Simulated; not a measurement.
# What other settings do to the phonons of CsBaSi (built on the sites of a database entry of BaLiSi), part 2 of 2

Wanted: the effect of changed and faulty phonon settings on CsBaSi (built on the sites of a database entry of BaLiSi).

DFT PBEsol, scalar-relativistic, plane waves, PAW.

So far, highest frequency on the path or at a solved wavevector (cm⁻¹): step 3 (the dispersion) 186.

The structure was built from a prototype and need not be the compound's stable phase.

## 4. Test: a typed displacement of 0.3 Å

The change under test: a typed displacement of 0.3 Å. A short step drowns in force noise and a long one picks up anharmonic terms. Against the base run the input also has finite displacements, to which this key belongs, in place of linear response, in the unit cell and a cap on SCF iterations.

File input.yaml:

```yaml
crystal:
  lattice:
    - [5.8150227691, 0.0, 0.0]
    - [-2.9075113846, 5.0359574416, 0.0]
    - [0.0, 0.0, 3.5997333698]
  atoms:
    - { symbol: Ba, position: [0.6666666667, 0.3333333333, 0.0] }
    - { symbol: Cs, position: [0.0, 0.0, 0.5] }
    - { symbol: Si, position: [0.3333333333, 0.6666666667, 0.5] }
kpoints:
  mp_grid: { grid: [10, 10, 10] }
hamiltonian:
  xc: pbesol
scf:
  occupations: { method: methfessel_paxton, width: 0.15 }
  max_iter: 80
output:
  eigenvalues: true
phonons:
  method: fd
  supercell: [1, 1, 1]
  amplitude: 0.3
```

On the command line:

```
dft run input.yaml --threads 8 --pin off --max-ram 14336MiB --backend cpu --events-out ev --progress --plain --runs-dir out
```

Numbers of over 12 decimals in the logs are rounded to 6 here.

Output:

```text
[...]
Crystal: 3 atoms, lattice volume = 105.415 Å³
Basis set: ecut = 420 eV, 2077 PW (Γ), exchange–correlation on 80×80×50 points (8 copies of the dense FFT grid, shifted against one another)
Bands: 16, of which v1, the nominal top of the filled ones, is band 12 counted from 1 (11 counted from 0)
Symmetry: 12 space group operations
k-points: 84 of 1000 (time reversal used)
[...]
SCF iter   1: F=—  HF=-12068.969867 eV  |F-HF|=—  |Δ(HF+E_count)|=         —  Δρ=4.22e-3  dr2=7.02e-2  ethr=1.77e-3  ⟨swp⟩=8.9  Hψ=8361  notcnv=0
[...]
SCF iter   8: F=-12068.955013 eV  HF=-12068.955013 eV  |F-HF|=1.96e-10  |Δ(HF+E_count)|=  9.88e-10  S|Δr|=    0.00e0  Δρ=2.76e-7  dr2=2.66e-10  ethr=4.35e-12  ⟨swp⟩=6.0  Hψ=6630  notcnv=0
SCF 1 converged in 8 iterations: F = -12068.955013 eV  dr2 = 2.66e-10
[...]
Symmetry: 2 space group operations
k-points: 312 of 1000 (time reversal used)
[...]
iter 1 solved again at ethr=1.38e-4 eV; its pass at ethr=3.10e-3 eV (dr2=3.18e-2 eV) is discarded
[...]
SCF iter  10: F=-12068.788061 eV  HF=-12068.788061 eV  |F-HF|=3.64e-12  |Δ(HF+E_count)|=  1.82e-12  S|Δr|=    0.00e0  Δρ=1.38e-7  dr2=2.20e-11  ethr=1.00e-12  ⟨swp⟩=4.9  Hψ=18041  notcnv=0
SCF 2 converged in 10 iterations: F = -12068.788061 eV  dr2 = 2.20e-11
[...]
Symmetry: 6 space group operations
k-points: 116 of 1000 (time reversal used)
[...]
SCF iter   8: F=-12068.995298 eV  HF=-12068.995298 eV  |F-HF|=4.55e-11  |Δ(HF+E_count)|=   1.97e-9  S|Δr|=    0.00e0  Δρ=3.59e-7  dr2=6.69e-11  ethr=1.00e-12  ⟨swp⟩=4.0  Hψ=8501  notcnv=0
SCF 3 converged in 8 iterations: F = -12068.995298 eV  dr2 = 6.69e-11
[...]
SCF iter  10: F=-12068.827831 eV  HF=-12068.827831 eV  |F-HF|=3.64e-12  |Δ(HF+E_count)|=  3.06e-10  S|Δr|=    0.00e0  Δρ=1.38e-7  dr2=1.76e-11  ethr=1.00e-12  ⟨swp⟩=3.5  Hψ=21951  notcnv=0
SCF 4 converged in 10 iterations: F = -12068.827831 eV  dr2 = 1.76e-11
[...]
SCF iter   9: F=-12068.965429 eV  HF=-12068.965429 eV  |F-HF|=5.46e-12  |Δ(HF+E_count)|=  1.53e-10  S|Δr|=    0.00e0  Δρ=8.66e-8  dr2=8.94e-12  ethr=1.00e-12  ⟨swp⟩=4.9  Hψ=7263  notcnv=0
SCF 5 converged in 9 iterations: F = -12068.965429 eV  dr2 = 8.94e-12
[...]
SCF iter  10: F=-12068.876470 eV  HF=-12068.876470 eV  |F-HF|=1.27e-11  |Δ(HF+E_count)|=  7.09e-11  S|Δr|=    0.00e0  Δρ=2.20e-7  dr2=4.00e-11  ethr=1.00e-12  ⟨swp⟩=5.0  Hψ=20629  notcnv=0
SCF 6 converged in 10 iterations: F = -12068.876470 eV  dr2 = 4.00e-11
[...]
SCF iter   9: F=-12068.932465 eV  HF=-12068.932465 eV  |F-HF|=1.82e-12  |Δ(HF+E_count)|=  4.55e-11  S|Δr|=    0.00e0  Δρ=1.31e-7  dr2=1.21e-11  ethr=1.00e-12  ⟨swp⟩=4.7  Hψ=6778  notcnv=0
SCF 7 converged in 9 iterations: F = -12068.932465 eV  dr2 = 1.21e-11
the harmonic batch is solved at displacements of 0.01875 Å and a dr2 threshold of 1.0e-9 eV too, to whose constants those of the typed 0.3 Å and 1.0e-9 eV are held (scf.occupations.method, Limitations)
SCF iter   1: F=—  HF=-12068.969867 eV  |F-HF|=—  |Δ(HF+E_count)|=         —  Δρ=4.22e-3  dr2=7.02e-2  ethr=1.77e-3  ⟨swp⟩=8.9  Hψ=8361  notcnv=0
[...]
SCF 8 converged in 8 iterations: F = -12068.955013 eV  dr2 = 2.66e-10
[...]
SCF 9 converged in 8 iterations: F = -12068.954375 eV  dr2 = 3.71e-11
[...]
SCF 10 converged in 6 iterations: F = -12068.955165 eV  dr2 = 7.24e-11
[...]
SCF 11 converged in 8 iterations: F = -12068.954527 eV  dr2 = 5.53e-12
[...]
SCF 12 converged in 7 iterations: F = -12068.955052 eV  dr2 = 3.46e-11
[...]
SCF iter   8: F=-12068.954713 eV  HF=-12068.954713 eV  |F-HF|=3.27e-11  |Δ(HF+E_count)|=  3.07e-10  S|Δr|=    0.00e0  Δρ=2.30e-7  dr2=4.22e-11  ethr=1.00e-12  ⟨swp⟩=4.9  Hψ=18469  notcnv=0
SCF 13 converged in 8 iterations: F = -12068.954713 eV  dr2 = 4.22e-11
[...]
SCF iter   7: F=-12068.954928 eV  HF=-12068.954928 eV  |F-HF|=7.28e-12  |Δ(HF+E_count)|=  1.82e-12  S|Δr|=    0.00e0  Δρ=1.18e-7  dr2=2.56e-11  ethr=1.00e-12  ⟨swp⟩=4.9  Hψ=6767  notcnv=0
SCF 14 converged in 7 iterations: F = -12068.954928 eV  dr2 = 2.56e-11
WARN: the harmonic batch is taken at displacements of 0.01875 Å and a dr2 threshold of 1.0e-9 eV from here on, in place of the typed 0.3 Å and 1.0e-9 eV, a step that its levels, its solves or its constants may not bear out (scf.occupations.method, Limitations); of what is allowed (1 % of a squared frequency or a pattern's product, and what the solves leave) the two part by 4.33
[...]
SCF iter   1: F=—  HF=-12068.969867 eV  |F-HF|=—  |Δ(HF+E_count)|=         —  Δρ=4.22e-3  dr2=7.02e-2  ethr=1.77e-3  ⟨swp⟩=8.9  Hψ=8361  notcnv=0
[...]
SCF iter   8: F=-12068.955013 eV  HF=-12068.955013 eV  |F-HF|=2.00e-10  |Δ(HF+E_count)|=  9.88e-10  S|Δr|=    0.00e0  Δρ=2.76e-7  dr2=2.66e-10  ethr=3.82e-12  ⟨swp⟩=6.0  Hψ=6663  notcnv=0
SCF 15 converged in 8 iterations: F = -12068.955013 eV  dr2 = 2.66e-10
[...]
SCF iter   7: F=-12068.954854 eV  HF=-12068.954854 eV  |F-HF|=2.00e-11  |Δ(HF+E_count)|=  1.16e-10  S|Δr|=    0.00e0  Δρ=2.32e-7  dr2=6.01e-11  ethr=1.00e-12  ⟨swp⟩=3.7  Hψ=20273  notcnv=0
SCF 16 converged in 7 iterations: F = -12068.954854 eV  dr2 = 6.01e-11
[...]
SCF iter   6: F=-12068.955051 eV  HF=-12068.955051 eV  |F-HF|=3.64e-12  |Δ(HF+E_count)|=  4.38e-10  S|Δr|=    0.00e0  Δρ=1.23e-7  dr2=1.73e-11  ethr=1.00e-12  ⟨swp⟩=5.0  Hψ=7734  notcnv=0
SCF 17 converged in 6 iterations: F = -12068.955051 eV  dr2 = 1.73e-11
[...]
SCF iter   7: F=-12068.954892 eV  HF=-12068.954892 eV  |F-HF|=1.09e-11  |Δ(HF+E_count)|=  5.64e-11  S|Δr|=    0.00e0  Δρ=6.83e-8  dr2=1.27e-11  ethr=1.00e-12  ⟨swp⟩=4.7  Hψ=18148  notcnv=0
SCF 18 converged in 7 iterations: F = -12068.954892 eV  dr2 = 1.27e-11
[...]
SCF iter   6: F=-12068.955023 eV  HF=-12068.955023 eV  |F-HF|=9.09e-12  |Δ(HF+E_count)|=  2.71e-10  S|Δr|=    0.00e0  Δρ=3.06e-7  dr2=5.74e-11  ethr=1.00e-12  ⟨swp⟩=4.0  Hψ=8444  notcnv=0
SCF 19 converged in 6 iterations: F = -12068.955023 eV  dr2 = 5.74e-11
[...]
SCF iter   8: F=-12068.954938 eV  HF=-12068.954938 eV  |F-HF|=3.27e-11  |Δ(HF+E_count)|=  9.09e-11  S|Δr|=    0.00e0  Δρ=1.40e-7  dr2=5.46e-11  ethr=1.00e-12  ⟨swp⟩=3.1  Hψ=18850  notcnv=0
SCF 20 converged in 8 iterations: F = -12068.954938 eV  dr2 = 5.46e-11
[...]
SCF iter   6: F=-12068.954992 eV  HF=-12068.954992 eV  |F-HF|=7.28e-12  |Δ(HF+E_count)|=  3.91e-10  S|Δr|=    0.00e0  Δρ=2.59e-7  dr2=8.71e-11  ethr=1.00e-12  ⟨swp⟩=4.0  Hψ=8157  notcnv=0
SCF 21 converged in 6 iterations: F = -12068.954992 eV  dr2 = 8.71e-11
the harmonic batch is taken at displacements of 0.009375 Å and a dr2 threshold of 8.8e-10 eV from here on, in place of 0.01875 Å and 1.0e-9 eV, a step that its levels, its solves or its constants may not bear out (scf.occupations.method, Limitations); of what is allowed (1 % of a squared frequency or a pattern's product, and what the solves leave) the two part by 0.03
SCF converged after 8 iterations
[...]
Free energy (F): -12068.955013 eV
[...]
Internal energy: -12068.958425 eV  (E = F + TS)
E sigma→0 (E₀):  -12068.955866 eV
Entropy (-TS):   0.003412 eV (1.137 meV/atom)
Fermi energy:    8.293729 eV
[...]
--- Band table (eV; the first three rows and the last of 84) ---
  k-point 0: bands = [... 8 lower, 1.2178, 7.0341, 7.0341, 7.8401, 8.9109, 11.2188, 11.2188, 11.3187]
  k-point 1: bands = [... 8 lower, 1.3237, 7.0355, 7.0355, 8.2150, 9.1950, 10.7860, 10.8910, 10.8910]
  k-point 2: bands = [... 8 lower, 1.6082, 7.0268, 7.0268, 8.5894, 9.5955, 10.1306, 10.1306, 10.8001]
  k-point 83: bands = [... 8 lower, 2.9299, 6.2670, 6.9039, 8.3383, 9.1411, 9.5559, 10.0661, 11.2680]
--- Phonons: 6 displaced members + reference (amplitude 0.009375 Å, Σ member SCF iterations 40) ---
  symmetry images taken by strict's conditions (phonons.symmetry_images: auto; settled by no image being taken that strict refuses)
  ASR residual: 3.519e-4 → 0.000e0 eV/Å²; symmetrization residual: 1.218e-4 eV/Å²
  largest component of a force at the reference: 7.4e-17 eV/Å
  ASR residual per site (eV/Å²): 3.52e-4 2.66e-4 1.49e-4
  Γ frequencies (cm⁻¹): -77.58 0.00 0.00 0.00 55.21 79.03 79.03 177.06 177.06
[...]
```

It took 85 s on 8 threads of Arm Neoverse V2, shared host; peak memory 0.87 GiB.

Numbers from this step:

```yaml
sum_rule_residual_before_enforcement: 3.52e-4 eV/Å²
```

Patterns of degenerate modes are one choice out of their space. The modes at Γ (shares of kinetic energy by element, %) (negative means imaginary):

```
mode  frequency (cm⁻¹)  symmetry  Ba %  Cs %  Si %
   1             -77.6      A2''     8    38    54
   2               0.0  acoustic    46    45     9
   3               0.0  acoustic    46    45     9
   4               0.0  acoustic    46    45     9
   5              55.2      A2''    46    17    36
   6              79.0        E'    54    40     6
   7              79.0        E'    54    40     6
   8             177.1        E'     0    16    84
   9             177.1        E'     0    16    84
```

With finite displacements and a typed displacement of 0.3 Å in place of linear response, the modes at Γ move by less than 0.1 cm⁻¹. The program judged the typed step too long and went on with 0.009375 Å, as its log says.

## 5. Test: Gaussian smearing 0.3 eV

The change under test: Gaussian smearing 0.3 eV. Smearing changes how the states near the Fermi level or the gap screen a displacement.

input.yaml, the sections that differ from step 4:

```yaml
scf:
  occupations: { method: gaussian, width: 0.3 }
phonons:
  method: dfpt
  qmesh: [2, 2, 2]
  temperatures: { t_max: 1000, t_step: 50 }
  qpath:
    path:
      - [[0.0, 0.0, 0.0], [0.5, 0.0, 0.0], [0.33333333, 0.33333333, 0.0], [0.0, 0.0, 0.0], [0.0, 0.0, 0.5], [0.5, 0.0, 0.5], [0.33333333, 0.33333333, 0.5], [0.0, 0.0, 0.5]]
      - [[0.5, 0.0, 0.5], [0.5, 0.0, 0.0]]
      - [[0.33333333, 0.33333333, 0.5], [0.33333333, 0.33333333, 0.0]]
    npoints: 10
# crystal, kpoints, hamiltonian, output: as in step 4
```

Output:

```text
[...]
Crystal: 3 atoms, lattice volume = 105.415 Å³
Basis set: ecut = 420 eV, 2077 PW (Γ), exchange–correlation on 80×80×50 points (8 copies of the dense FFT grid, shifted against one another)
Bands: 16, of which v1, the nominal top of the filled ones, is band 12 counted from 1 (11 counted from 0)
Symmetry: 12 space group operations
k-points: 84 of 1000 (time reversal used)
[...]
SCF iter   1: F=—  HF=-12069.012517 eV  |F-HF|=—  |Δ(HF+E_count)|=         —  Δρ=4.34e-3  dr2=7.58e-2  ethr=1.77e-3  ⟨swp⟩=10.7  Hψ=19341  notcnv=0
automatic band count: the SCF goes on with 20 bands, as 16 were too few: they end inside the smearing window of the response
[...]
SCF iter   2: F=—  HF=-12069.000978 eV  |F-HF|=—  |Δ(HF+E_count)|=   1.15e-2  Δρ=2.10e-3  dr2=1.54e-2  ethr=3.30e-4  ⟨swp⟩=1.0  Hψ=2352  notcnv=0
[...]
SCF iter   9: F=-12068.998176 eV  HF=-12068.998176 eV  |F-HF|=0.00e0  |Δ(HF+E_count)|=  5.46e-12  Δρ=2.87e-8  dr2=1.75e-12  ethr=1.00e-12  ⟨swp⟩=12.2  Hψ=11139  notcnv=0
SCF 1 converged in 9 iterations: F = -12068.998176 eV  dr2 = 1.75e-12
[...]
WARN: eigensolver did not converge in 2 slots of this pass, the one above among them; of largest residual over every band (k=7): 1 band(s) unlocked (lowest unlocked band 19, counted from 0; max residual 2.16e-5 eV among the unlocked bands, 2.16e-5 eV over every band); of lowest unlocked band (k=1): band 19
[...]
SCF converged after 9 iterations
Free energy (F): -12068.998176 eV
[...]
Internal energy: -12068.911427 eV  (E = F + TS)
E sigma→0 (E₀):  -12068.954801 eV
Entropy (-TS):   -0.086749 eV (-28.916 meV/atom)
Fermi energy:    8.242576 eV
[...]
--- Band table (eV; the first three rows and the last of 84) ---
  k-point 0: bands = [... 8 lower, 1.2211, 7.0301, 7.0301, 7.8295, 8.9113, 11.2147, 11.2147, 11.3317, ... 4 higher]
  k-point 1: bands = [... 8 lower, 1.3268, 7.0312, 7.0312, 8.2054, 9.1949, 10.7988, 10.8871, 10.8871, ... 4 higher]
  k-point 2: bands = [... 8 lower, 1.6107, 7.0216, 7.0216, 8.5965, 9.5862, 10.1279, 10.1279, 10.8060, ... 4 higher]
  k-point 83: bands = [... 8 lower, 2.9281, 6.2843, 6.8943, 8.3403, 9.1330, 9.5456, 10.0660, 11.2589, ... 4 higher]
[...]
ASR residual: 1.420e-5 → 0.000e0 eV/Å²; symmetrization residual: 2.747e-6 eV/Å²
  ASR residual per site (eV/Å²): 1.42e-5 1.26e-5 3.84e-6
  Γ frequencies (cm⁻¹): -77.31 0.00 0.00 0.00 55.33 79.24 79.24 172.76 172.76
--- Phonons (arbitrary-q DFPT): 4 irreducible q on the 2×2×2 mesh ---
[...]
interpolated dispersion: 93 rows × 9 modes
[...]
```

Run time: 2 min. Hardware: 8 threads; peak memory 1.4 GiB.

Numbers from this step:

| Item | Value |
| --- | --- |
| sum-rule residual before enforcement | 1.42e-5 eV/Å² |
| lowest frequency on the path | -180.5 cm⁻¹ |
| highest frequency on the path or at a solved wavevector | 189.8 cm⁻¹ |
| highest optical mode at the zone centre (no LO-TO term) | 172.8 cm⁻¹ |
| lowest optical zone-centre mode | -77.31 cm⁻¹ |
| lowest mode on the q mesh (acoustic modes at Γ apart) | -180.2 cm⁻¹ |

Frequencies (cm⁻¹) solved at each irreducible wavevector; negative means imaginary. Frequencies by wavevector, by row:

```
q in reciprocal lattice units  star  mode 1  mode 2  mode 3  mode 4  mode 5  mode 6  mode 7  mode 8  mode 9
                        0 0 0     1   -77.3       0       0       0    55.3    79.2    79.2   172.8   172.8
                     0 0 -0.5     1  -177.6      25      25    54.9    54.9    79.7    87.2   184.4   184.4
                     0 -0.5 0     3   -62.2   -19.1    19.2    37.4    47.2    69.3    79.1   172.5   181.3
                  0 -0.5 -0.5     3  -180.2      29    39.9    49.9    59.5      83    92.3   181.4   185.6
```

Patterns of degenerate modes are one choice out of their space. The modes at Γ (shares of kinetic energy by element, %) (negative means imaginary):

```
mode  frequency (cm⁻¹)  symmetry  Ba %  Cs %  Si %
   1             -77.3      A2''     7    38    55
   2               0.0  acoustic    46    45     9
   3               0.0  acoustic    46    45     9
   4               0.0  acoustic    46    45     9
   5              55.3      A2''    47    18    36
   6              79.2        E'    54    39     7
   7              79.2        E'    54    39     7
   8             172.8        E'     0    16    84
   9             172.8        E'     0    16    84
```

With Gaussian smearing 0.3 eV the modes on the same q mesh, paired by rank, move by up to 33.4 cm⁻¹.

## 6. Results

```
highest optical mode at the zone centre (no LO-TO term), base                          : 177 cm⁻¹
lowest optical zone-centre mode, base                                                  : -77.6 cm⁻¹
highest optical mode at the zone centre (no LO-TO term), a typed displacement of 0.3 Å : 177 cm⁻¹
lowest optical zone-centre mode, a typed displacement of 0.3 Å                         : -77.6 cm⁻¹
highest optical mode at the zone centre (no LO-TO term), Gaussian smearing 0.3 eV      : 173 cm⁻¹
lowest optical zone-centre mode, Gaussian smearing 0.3 eV                              : -77.3 cm⁻¹
```

What this shows: Of the tests that ran, the largest move (33.4 cm⁻¹) comes with Gaussian smearing 0.3 eV. With finite displacements and a typed displacement of 0.3 Å in place of linear response, the modes at Γ move by less than 0.1 cm⁻¹. The program judged the typed step too long and went on with 0.009375 Å, as its log says. With Gaussian smearing 0.3 eV the modes on the same q mesh, paired by rank, move by up to 33.4 cm⁻¹. The base run itself has imaginary modes: it ran to its end, but the structure is not a minimum. The q mesh stands for a supercell only 7.2 Å across, so branches between the solved wavevectors are rough. With no gap, or one that is small against the smearing, the frequencies hang on the k mesh and the smearing, most of all near Kohn anomalies. The phonon runs are without spin polarisation, although the cell has an odd electron count. Spin-orbit coupling is left out, which can matter for the heavy elements here. The starting cell was built on a prototype and not taken from a measurement, so the phase need not exist. These are harmonic frequencies at zero temperature: anharmonic shifts, linewidths and thermal expansion are left out.

[Logs are printed without paths, hosts, clocks, repeated set-up lines and the standing remarks that a program may print on its own settings, such as how far it seeks lower states.]

[Hosts, paths, dates, database ids (printed as entryN), source tags and the programs' standing remarks are cut or masked in the printed files.]
